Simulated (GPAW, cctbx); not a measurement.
## What do these deviations say about the bonding?

Na2Li, P6/mmm (no. 191), a = 5.4986 Å, b = 5.4986 Å, c = 3.4919 Å, α = 90.00°, β = 90.00°, γ = 120.00°.

| atom | mult. | x | y | z |
| --- | --- | --- | --- | --- |
| Na1 | 2 | 2/3 | 1/3 | 1/2 |
| Li1 | 1 | 0 | 0 | 0 |

The cell comes from substitution in a known structure type and wasn't matched to any measured phase.

Absolute values of the static structure factors of the conventional cell from DFT (PBE, GPAW) against free spherical atoms, in electrons:

| hkl | d (Å) | free atoms | crystal |
| --- | --- | --- | --- |
| 100 | 4.762 | 7.52 | 7.43 |
| 001 | 3.492 | 16.30 | 16.25 |
| 101 | 2.816 | 10.43 | 10.37 |
| 110 | 2.749 | 18.92 | 18.84 |
| 200 | 2.381 | 6.45 | 6.45 |
| 111 | 2.160 | 14.05 | 14.05 |
| 201 | 1.967 | 9.13 | 9.14 |
| 210 | 1.800 | 5.62 | 5.62 |
| 002 | 1.746 | 15.63 | 15.64 |
| 102 | 1.639 | 5.28 | 5.29 |

**Question.** Which way does charge move, and which reflections show it best?

Project each element's phase sum on the total phase. |F| rises if density moves to atoms that scatter in phase and falls if it moves to atoms that scatter against it; the rule is for low angles, since changes of shape take over beyond. Where all elements are in phase the terms compete, and the compactness of the donor's and the acceptor's density matters too.

| hkl | Na in phase | Li in phase | change (e) | (%) |
| --- | --- | --- | --- | --- |
| 100 | +1.0 | -1.0 | -0.09 | -1.2 |
| 001 | +2.0 | -1.0 | -0.05 | -0.3 |
| 101 | +1.0 | +1.0 | -0.06 | -0.6 |
| 110 | +2.0 | +1.0 | -0.08 | -0.4 |
| 200 | +1.0 | -1.0 | 0.00 | 0.0 |
| 111 | +2.0 | -1.0 | 0.00 | 0.0 |
| 201 | +1.0 | +1.0 | +0.01 | +0.1 |
| 210 | +1.0 | -1.0 | +0.01 | +0.1 |

Low-angle reflections that set elements apart and change by more than 0.05 e: 100 (001, 200, 111 and 210 hardly move and tell little). The sign fits a gain of density on Li and a loss on Na. The best witness is 100, -1.2 %, where Li enters with -1.0. The real-space density agrees: Voronoi charges Na +0.04, Li -0.09 e. The shortest bond, Na–Na, has Δρ = 0.00 e/Å³ at its midpoint, with no localised bond charge.

Wall times of the underlying runs (Na2Li), on shared hosts:

| program | run | level | atoms | k-mesh | cutoff | hardware | wall time |
| --- | --- | --- | --- | --- | --- | --- | --- |
| GPAW | relaxation | PBE | 3 | 4×2×2 | 670 eV | 4 MPI ranks of Intel Xeon Platinum 8488C (Sapphire Rapids) | 1.8 min |
| GPAW | SCF and density | PBE | 3 | 7×5×5 | 550 eV | 4 MPI ranks of Intel Xeon Platinum 8488C (Sapphire Rapids) | 9.2 s |
| cctbx | structure factors | – | – | – | – | 1 thread of Intel Xeon Platinum 8488C (Sapphire Rapids) | 0.29 s |

Each time is that of one step. Some steps read the files of earlier runs, which need not all be listed here.
